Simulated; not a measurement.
# Zr13Mo3 (Mo on 19 % of the Zr sites, one arrangement): core-level shifts

Wanted: how composition and neighbours shift and broaden the core lines of Zr13Mo3 (Mo on 19 % of the Zr sites, one arrangement).

Calculated with an electronic-structure code; DFT, PBE, plane-wave PAW, default files, scalar-relativistic.

**1. Starting point**

The cell holds 16 atoms: 13 Zr and 3 Mo. Cell: a = 7.458 Å, b = 7.458 Å, c = 8.100 Å, α = 64.9°, β = 115.1°, γ = 85.5°. It derives from Zr and Mo. How the cell was made: random alloy; site: Zr; solute: Mo; fraction 0.1875; sites picked by the rule 'random', which a small cell need not show; lattice typed at the start.

**2. Relaxing the atoms**

Atoms near a foreign or missing neighbour move off the ideal sites, so they are relaxed first.

input.yaml reads:

```yaml
crystal:
  lattice:
    - [-4.7433124929, 2.7385527446, 5.0614913495]
    - [-4.7433124929, 2.7385527446, -5.0614913495]
    - [-3.1622083286, -5.4771054892, -5.0614913495]
  atoms:
    - { symbol: Zr, position: [0.625, 0.875, 0.75] }
    - { symbol: Mo, position: [0.125, 0.375, 0.75] }
    - { symbol: Mo, position: [0.25, 0.75, 0.5] }
    - { symbol: Zr, position: [0.75, 0.25, 0.5] }
    - { symbol: Zr, position: [0.875, 0.625, 0.25] }
    - { symbol: Zr, position: [0.375, 0.125, 0.25] }
    - { symbol: Zr, position: [0.5, 0.5, 0.0] }
    - { symbol: Zr, position: [0.0, 0.0, 0.0] }
    - { symbol: Zr, position: [0.8333333333, 0.8333333333, 0.5] }
    - { symbol: Zr, position: [0.3333333333, 0.3333333333, 0.5] }
    - { symbol: Zr, position: [0.4583333333, 0.7083333333, 0.25] }
    - { symbol: Zr, position: [0.9583333333, 0.2083333333, 0.25] }
    - { symbol: Zr, position: [0.0833333333, 0.5833333333, 0.0] }
    - { symbol: Zr, position: [0.5833333333, 0.0833333333, 0.0] }
    - { symbol: Zr, position: [0.7083333333, 0.4583333333, 0.75] }
    - { symbol: Mo, position: [0.2083333333, 0.9583333333, 0.75] }
kpoints:
  mp_grid: { grid: [4, 4, 4] }
scf:
  occupations: { method: fermi_dirac, width: 0.08 }
  n_extra_bands: 16
hamiltonian:
  xc: pbe
  pseudopotentials: { kind: paw }
output:
  forces: true
relax:
  f_tol: 0.04
  max_steps: 35
```

Started as:

```sh
$ dft run input.yaml --threads 4 --pin off --max-ram 14336MiB --backend cpu --events-out ev --progress --plain --runs-dir out
```

Numbers of over 12 decimals in the logs are rounded to 6 here.

The program printed:

```text
scf.n_extra_bands = 16 over 99 filled bands (N_el = 198.0): the run solves 115 bands
Engine: dft, aarch64-unknown-linux-gnu
Pseudopotentials: kind: paw
Pseudopotential: Zr, paw, valence charge 12, recommended cutoff 420 eV (normal), Zr.paw
Pseudopotential: Mo, paw, valence charge 14, recommended cutoff 420 eV (normal), Mo.paw
Functional definition: PBE
  parameter kappa = 0.804
  parameter beta = 0.066725
  exchange = pbe_x(kappa = kappa, mu = beta*pi^2/3)
  correlation = pbe_c(beta = beta)
Crystal: 16 atoms, lattice volume = 350.655 Å³
Basis set: ecut = 420 eV, 6843 PW (Γ), exchange–correlation on 100×100×120 points (8 copies of the dense FFT grid, shifted against one another)
Bands: 115, of which v1, the nominal top of the filled ones, is band 99 counted from 1 (98 counted from 0)
Symmetry: 1 space group operations
Space group: P1 (ITA 1), of the structure as read, at distance tolerance 7.1e-5 Å
k-points: 36 of 64 (time reversal used)
Non-local potential: Zr, projectors of the file, l = 0: 3, l = 1: 2, l = 2: 2, l = 3: 2
Non-local potential: Mo, projectors of the file, l = 0: 3, l = 1: 2, l = 2: 2, l = 3: 1
PAW form: soft (Blöchl's): semilocal exchange-correlation on the pseudo side does not see the compensation charge
PAW one-centre angular grid: Zr, 590 points (default); XC on 64 Gauss nodes
PAW one-centre angular grid: Mo, 590 points (default); XC on 64 Gauss nodes
Initial density: superposition of atomic densities (neutral atoms: chi_scale 0, normalization atom), corrected by the library's trained network
Initial wavefunctions: pseudopotential atomic-orbital guess
Functional: x = pbe(κ = 0.804, μ = 0.219515), c = pbe(β = 0.066725)
SCF iter   1: F=—  HF=-69254.603249 eV  |F-HF|=—  |Δ(HF+E_count)|=         —  Δρ=4.45e-3  dr2=1.12e-1  ethr=1.77e-3  ⟨swp⟩=5.9  Hψ=13720  notcnv=0
preconditioner: auto → Kerker (q_TF=auto, 2.480 Å⁻¹)  [metal: Δε(μ)=0.002 eV  Ē_g=2.400 eV  σ=0.080 eV  W_gap=0.00  n_scr=86 (ndim 8)  ℏωp=16.6 eV  f_vac=0.000  D(μ)=24.88/eV (n_scr^D=292)]
SCF iter   2: F=—  HF=-69254.607355 eV  |F-HF|=—  |Δ(HF+E_count)|=   4.11e-3  Δρ=2.22e-3  dr2=2.17e-2  ethr=5.64e-5  ⟨swp⟩=1.4  Hψ=4975  notcnv=0
SCF iter   3: F=—  HF=-69254.607216 eV  |F-HF|=—  |Δ(HF+E_count)|=   1.40e-4  Δρ=5.67e-4  dr2=1.17e-3  ethr=1.09e-5  ⟨swp⟩=2.0  Hψ=5195  notcnv=0
SCF iter   4: F=—  HF=-69254.607179 eV  |F-HF|=—  |Δ(HF+E_count)|=   3.61e-5  Δρ=1.21e-4  dr2=7.52e-5  ethr=5.90e-7  ⟨swp⟩=2.2  Hψ=5475  notcnv=0
iter 5 did not close the SCF: its close was put off for the readings that it lacked (scf_convergence_deferred on its scf_iter line)
SCF iter   5: F=-69254.607172 eV  HF=-69254.607173 eV  |F-HF|=1.03e-6  |Δ(HF+E_count)|=   6.80e-6  Δρ=2.87e-5  dr2=3.26e-6  ethr=3.80e-8  ⟨swp⟩=2.2  Hψ=5546  notcnv=0
SCF iter   6: F=-69254.607173 eV  HF=-69254.607173 eV  |F-HF|=5.85e-8  |Δ(HF+E_count)|=   4.67e-8  Δρ=5.77e-6  dr2=1.47e-7  ethr=1.65e-9  ⟨swp⟩=2.0  Hψ=11335  notcnv=0
SCF 1 converged in 6 iterations: F = -69254.607173 eV  dr2 = 1.47e-7
  greatest PAW one-centre occupation: 0.998 electrons in one spin orbital (limit 2), on the Mo atom at site 1 (counted from 0), in its partial waves of l = 0
relax step   1: F+E_penalty+E_count = -69254.60717265 eV  Δ(F+E_penalty+E_count) = +0.000e0 eV  max|allowed force component| = 8.688e-1 eV/Å  Δτ_max = 0.0000 Å  (6 SCF iters, dr2 threshold 4.00e-5 eV, accepted)
Initial density: handed on by an earlier stage of this run
Initial wavefunctions: those handed on with the density
SCF iter   1: F=—  HF=-69256.578892 eV  |F-HF|=—  |Δ(HF+E_count)|=         —  Δρ=2.92e-2  dr2=1.79e1  ethr=3.10e-3  ⟨swp⟩=4.2  Hψ=9126  notcnv=0
preconditioner: auto → Kerker (q_TF=auto, 2.480 Å⁻¹)  [metal: Δε(μ)=0.008 eV  Ē_g=2.493 eV  σ=0.080 eV  W_gap=0.02  n_scr=86 (ndim 8)  ℏωp=16.6 eV  f_vac=0.000  D(μ)=23.93/eV (n_scr^D=256)]
SCF iter   2: F=—  HF=-69255.587045 eV  |F-HF|=—  |Δ(HF+E_count)|=   9.92e-1  Δρ=1.15e-2  dr2=3.28e0  ethr=3.10e-3  ⟨swp⟩=1.0  Hψ=4788  notcnv=0
SCF iter   3: F=—  HF=-69255.299946 eV  |F-HF|=—  |Δ(HF+E_count)|=   2.87e-1  Δρ=2.34e-3  dr2=6.54e-2  ethr=1.66e-3  ⟨swp⟩=2.0  Hψ=4571  notcnv=0
SCF iter   4: F=—  HF=-69255.291942 eV  |F-HF|=—  |Δ(HF+E_count)|=   8.00e-3  Δρ=4.21e-4  dr2=9.49e-4  ethr=3.30e-5  ⟨swp⟩=2.1  Hψ=5452  notcnv=0
SCF iter   5: F=—  HF=-69255.291594 eV  |F-HF|=—  |Δ(HF+E_count)|=   3.48e-4  Δρ=1.37e-4  dr2=1.03e-4  ethr=4.79e-7  ⟨swp⟩=2.1  Hψ=5314  notcnv=0
SCF iter   6: F=-69255.291572 eV  HF=-69255.291575 eV  |F-HF|=2.75e-6  |Δ(HF+E_count)|=   1.89e-5  Δρ=3.05e-5  dr2=5.23e-6  ethr=2.38e-8  ⟨swp⟩=2.1  Hψ=13050  notcnv=0
SCF 2 converged in 6 iterations: F = -69255.291572 eV  dr2 = 5.23e-6
  greatest PAW one-centre occupation: 0.998 electrons in one spin orbital (limit 2), on the Mo atom at site 15 (counted from 0), in its partial waves of l = 0
relax step   2: F+E_penalty+E_count = -69255.29157200 eV  Δ(F+E_penalty+E_count) = -6.844e-1 eV  max|allowed force component| = 3.383e-1 eV/Å  Δτ_max = 0.1975 Å  (6 SCF iters, dr2 threshold 4.72e-5 eV, accepted)
iter 1 solved again at ethr=8.50e-4 eV; its pass at ethr=3.10e-3 eV (dr2=1.68e0 eV) is discarded
SCF iter   1: F=—  HF=-69255.652819 eV  |F-HF|=—  |Δ(HF+E_count)|=         —  Δρ=1.12e-2  dr2=1.71e0  ethr=8.50e-4  ⟨swp⟩=1.1  Hψ=12570  notcnv=0
preconditioner: auto → Kerker (q_TF=auto, 2.480 Å⁻¹)  [metal: Δε(μ)=0.008 eV  Ē_g=2.461 eV  σ=0.080 eV  W_gap=0.02  n_scr=86 (ndim 8)  ℏωp=16.6 eV  f_vac=0.000  D(μ)=22.65/eV (n_scr^D=230)]
SCF iter   2: F=—  HF=-69255.527131 eV  |F-HF|=—  |Δ(HF+E_count)|=   1.26e-1  Δρ=5.25e-3  dr2=3.30e-1  ethr=8.50e-4  ⟨swp⟩=1.0  Hψ=4140  notcnv=0
SCF iter   3: F=—  HF=-69255.489812 eV  |F-HF|=—  |Δ(HF+E_count)|=   3.73e-2  Δρ=9.31e-4  dr2=4.32e-3  ethr=1.67e-4  ⟨swp⟩=2.0  Hψ=5261  notcnv=0
SCF iter   4: F=—  HF=-69255.489037 eV  |F-HF|=—  |Δ(HF+E_count)|=   7.75e-4  Δρ=1.82e-4  dr2=2.36e-4  ethr=2.18e-6  ⟨swp⟩=2.1  Hψ=5506  notcnv=0
SCF iter   5: F=—  HF=-69255.489020 eV  |F-HF|=—  |Δ(HF+E_count)|=   1.78e-5  Δρ=4.71e-5  dr2=1.16e-5  ethr=1.19e-7  ⟨swp⟩=2.1  Hψ=5557  notcnv=0
SCF iter   6: F=-69255.489018 eV  HF=-69255.489019 eV  |F-HF|=6.06e-7  |Δ(HF+E_count)|=   9.42e-7  Δρ=1.04e-5  dr2=8.52e-7  ethr=3.61e-9  ⟨swp⟩=3.1  Hψ=11661  notcnv=0
SCF 3 converged in 6 iterations: F = -69255.489018 eV  dr2 = 8.52e-7
  greatest PAW one-centre occupation: 0.998 electrons in one spin orbital (limit 2), on the Mo atom at site 2 (counted from 0), in its partial waves of l = 0
relax step   3: F+E_penalty+E_count = -69255.48901803 eV  Δ(F+E_penalty+E_count) = -1.974e-1 eV  max|allowed force component| = 4.527e-1 eV/Å  Δτ_max = 0.1297 Å  (6 SCF iters, dr2 threshold 7.15e-6 eV, accepted)
[... from here on, the SCF cycles and remarks between the steps are left out ...]
relax step   4: F+E_penalty+E_count = -69255.71817801 eV  Δ(F+E_penalty+E_count) = -2.292e-1 eV  max|allowed force component| = 3.855e-1 eV/Å  Δτ_max = 0.1939 Å  (6 SCF iters, dr2 threshold 3.11e-5 eV, accepted)
relax step   5: F+E_penalty+E_count = -69255.84431728 eV  Δ(F+E_penalty+E_count) = -1.261e-1 eV  max|allowed force component| = 5.513e-1 eV/Å  Δτ_max = 0.1915 Å  (6 SCF iters, dr2 threshold 1.00e-4 eV, accepted)
relax step   6: F+E_penalty+E_count = -69256.04602513 eV  Δ(F+E_penalty+E_count) = -2.017e-1 eV  max|allowed force component| = 4.015e-1 eV/Å  Δτ_max = 0.1109 Å  (6 SCF iters, dr2 threshold 1.00e-4 eV, accepted)
relax step   7: F+E_penalty+E_count = -69256.26490031 eV  Δ(F+E_penalty+E_count) = -2.189e-1 eV  max|allowed force component| = 2.838e-1 eV/Å  Δτ_max = 0.1972 Å  (6 SCF iters, dr2 threshold 8.55e-5 eV, accepted)
relax step   8: F+E_penalty+E_count = -69256.45734574 eV  Δ(F+E_penalty+E_count) = -1.924e-1 eV  max|allowed force component| = 2.641e-1 eV/Å  Δτ_max = 0.2000 Å  (6 SCF iters, dr2 threshold 4.03e-5 eV, accepted)
relax step   9: F+E_penalty+E_count = -69256.54038673 eV  Δ(F+E_penalty+E_count) = -8.304e-2 eV  max|allowed force component| = 2.114e-1 eV/Å  Δτ_max = 0.1962 Å  (6 SCF iters, dr2 threshold 3.49e-5 eV, accepted)
relax step  10: F+E_penalty+E_count = -69256.55505976 eV  Δ(F+E_penalty+E_count) = -1.467e-2 eV  max|allowed force component| = 2.075e-1 eV/Å  Δτ_max = 0.1217 Å  (6 SCF iters, dr2 threshold 2.86e-5 eV, accepted)
relax step  11: F+E_penalty+E_count = -69256.57217816 eV  Δ(F+E_penalty+E_count) = -1.712e-2 eV  max|allowed force component| = 6.327e-2 eV/Å  Δτ_max = 0.0616 Å  (6 SCF iters, dr2 threshold 2.76e-5 eV, accepted)
SCF iter   1: F=—  HF=-69256.578442 eV  |F-HF|=—  |Δ(HF+E_count)|=         —  Δρ=1.68e-3  dr2=2.37e-2  ethr=1.60e-4  ⟨swp⟩=2.1  Hψ=6893  notcnv=0
preconditioner: auto → Kerker (q_TF=auto, 2.480 Å⁻¹)  [metal: Δε(μ)=0.008 eV  Ē_g=2.524 eV  σ=0.080 eV  W_gap=0.03  n_scr=86 (ndim 8)  ℏωp=16.6 eV  f_vac=0.000  D(μ)=21.57/eV (n_scr^D=218)]
SCF iter   2: F=—  HF=-69256.576078 eV  |F-HF|=—  |Δ(HF+E_count)|=   2.36e-3  Δρ=9.09e-4  dr2=5.27e-3  ethr=1.20e-5  ⟨swp⟩=1.0  Hψ=4789  notcnv=0
SCF iter   3: F=—  HF=-69256.575316 eV  |F-HF|=—  |Δ(HF+E_count)|=   7.62e-4  Δρ=1.62e-4  dr2=1.03e-4  ethr=2.66e-6  ⟨swp⟩=2.1  Hψ=7140  notcnv=0
SCF iter   4: F=—  HF=-69256.575306 eV  |F-HF|=—  |Δ(HF+E_count)|=   1.03e-5  Δρ=3.48e-5  dr2=6.56e-6  ethr=5.20e-8  ⟨swp⟩=2.0  Hψ=5281  notcnv=0
SCF iter   5: F=—  HF=-69256.575074 eV  |F-HF|=—  |Δ(HF+E_count)|=   2.32e-4  Δρ=9.15e-6  dr2=4.35e-7  ethr=3.31e-9  ⟨swp⟩=2.0  Hψ=5365  notcnv=0
SCF iter   6: F=-69256.575074 eV  HF=-69256.575074 eV  |F-HF|=1.64e-8  |Δ(HF+E_count)|=   2.02e-8  Δρ=2.06e-6  dr2=2.65e-8  ethr=5.05e-11  ⟨swp⟩=4.0  Hψ=12772  notcnv=0
SCF 12 converged in 6 iterations: F = -69256.575074 eV  dr2 = 2.65e-8
relax step  12: F+E_penalty+E_count = -69256.57507356 eV  Δ(F+E_penalty+E_count) = -2.895e-3 eV  max|allowed force component| = 3.667e-2 eV/Å  Δτ_max = 0.0179 Å  (6 SCF iters, accepted)
SCF converged after 6 iterations
Free energy (F): -69256.575074 eV
Harris-Foulkes:  -69256.575074 eV  (|F-HF|=1.64e-8)
Internal energy: -69256.118023 eV  (E = F + TS)
E sigma→0 (E₀):  -69256.346548 eV
Entropy (-TS):   -0.457050 eV (-28.566 meV/atom)
Fermi energy:    14.592587 eV
--- Per-component energies (eV) ---
  E_band       = -1530.202442
  E_kinetic    = 5651.297772
  E_local      = -11441.664969  (includes V_loc(G=0)·N_el)
  E_nonlocal   = 1482.051010
  E_hartree    = 3712.104752
  E_xc         = -2648.334065
  E_vxc        = -3164.323201  (∫ρ·V_xc dr)
  E_paw        = -48009.470065  (= ΣΔE_a)
  E_vpaw       = -1481.776198  (= ΣTr[D̂ρ^β])
  E_aug_tail   = 0.000455  (compensation charges beyond the density's cutoff)
  E_ewald      = -18002.102913
  E_smearing   = -0.457050  (= −TS)
  E_closure    = -0.000000  (closes the sum)
  Σ components = -69256.575074   (vs F -69256.575074, Δ=0.00e0)
--- Forces (eV/Å), atoms counted from 1 ---
  atom   1  Zr     0.00118145     0.00105473     0.00672503
  atom   2  Mo    -0.00050564    -0.03667140    -0.00856470
  atom   3  Mo    -0.00021938    -0.01459215     0.00398336
  atom   4  Zr     0.00700235     0.00595703     0.00991812
  atom   5  Zr    -0.01289171    -0.00076562     0.01001229
  atom   6  Zr    -0.00762831     0.00301076     0.01893362
  atom   7  Zr    -0.01359690     0.00149341     0.01191450
  atom   8  Zr     0.00849223     0.00521307    -0.00506140
  atom   9  Zr     0.00314807    -0.01007225    -0.01016020
  atom  10  Zr    -0.02735488    -0.00069864     0.02384810
  atom  11  Zr     0.01987438    -0.00574357     0.00727078
  atom  12  Zr     0.00553686     0.00393537    -0.02522916
  atom  13  Zr    -0.01435552    -0.00426459     0.00655720
  atom  14  Zr     0.01488362     0.01058126    -0.02710566
  atom  15  Zr     0.01048331     0.01996495    -0.01940613
  atom  16  Mo     0.00587789     0.02163831    -0.00362756
  max |Σ_I F_I| component: 7.22e-5 eV/Å
--- Relaxed structure (12 steps of the walk, 12 accepted, 0 SCFs on fresh bases) ---
  F+E_penalty+E_count = -69256.57507356 eV   max|allowed force component| = 3.667e-2 eV/Å
  atoms:
    - { symbol: Zr, position: [0.548894, 0.898067, 0.682764] }
    - { symbol: Mo, position: [0.080232, 0.356601, 0.693064] }
    - { symbol: Mo, position: [0.201740, 0.776629, 0.435605] }
    - { symbol: Zr, position: [0.707948, 0.255831, 0.455451] }
    - { symbol: Zr, position: [0.845650, 0.627295, 0.220167] }
    - { symbol: Zr, position: [0.322568, 0.150699, 0.164529] }
    - { symbol: Zr, position: [0.426177, 0.528170, -0.089902] }
    - { symbol: Zr, position: [-0.028476, -0.010255, -0.041672] }
    - { symbol: Zr, position: [0.913467, 0.801781, 0.568129] }
    - { symbol: Zr, position: [0.356023, 0.357930, 0.559257] }
    - { symbol: Zr, position: [0.491460, 0.710850, 0.301774] }
    - { symbol: Zr, position: [1.025397, 0.181288, 0.327106] }
    - { symbol: Zr, position: [0.132454, 0.560581, 0.067211] }
    - { symbol: Zr, position: [0.623686, 0.068219, 0.045995] }
    - { symbol: Zr, position: [0.773818, 0.440434, 0.802633] }
    - { symbol: Mo, position: [0.245628, 0.962545, 0.807889] }
```

The job ended after 6.9 min (4 threads of Arm Neoverse V1, shared host; peak memory 1.8 GiB).

Step by step:

```tsv
step	energy less that of the first step (eV)	largest force component (eV/Å)
1	0.0000	0.8688
2	-0.6844	0.3383
3	-0.8818	0.4527
4	-1.1110	0.3855
5	-1.2371	0.5513
6	-1.4389	0.4015
7	-1.6577	0.2838
8	-1.8502	0.2641
9	-1.9332	0.2114
10	-1.9479	0.2075
11	-1.9650	0.0633
12	-1.9679	0.0367
```

The atoms that moved most (Å):

```tsv
atom	dx	dy	dz	length
Zr7	0.501	0.367	-0.061	0.624
Zr6	0.397	0.395	0.037	0.561
Zr9	-0.446	-0.240	0.220	0.552
Zr10	-0.412	-0.195	-0.310	0.551
Zr12	-0.434	-0.313	0.086	0.542
Zr1	0.464	0.223	-0.162	0.540
Mo2	0.480	0.139	0.155	0.523
Zr15	-0.392	-0.158	0.156	0.451
```

Numbers from this step:

```
free energy             : -69256.5751 eV
energy at zero smearing : -69256.3465 eV
smearing term TS        : 0.4571 eV
Fermi energy            : 14.59 eV
symmetry operations     : 1
```

The relaxation ends 123 meV an atom lower, with a largest force component of 0.037 eV/Å.

(Part 1 of 2 ends here.)

[Logs are printed without paths, hosts, clocks, repeated set-up lines and the standing remarks that a program may print on its own settings, such as how far it seeks lower states.]

[Hosts, paths, dates, database ids (printed as entryN), source tags and the programs' standing remarks are cut or masked in the printed files.]

[Maps of the electrostatic potential energy from the program leave out the sawtooth potential of an applied field or a dipole correction, so their vacuum need not be flat; work functions include it.]
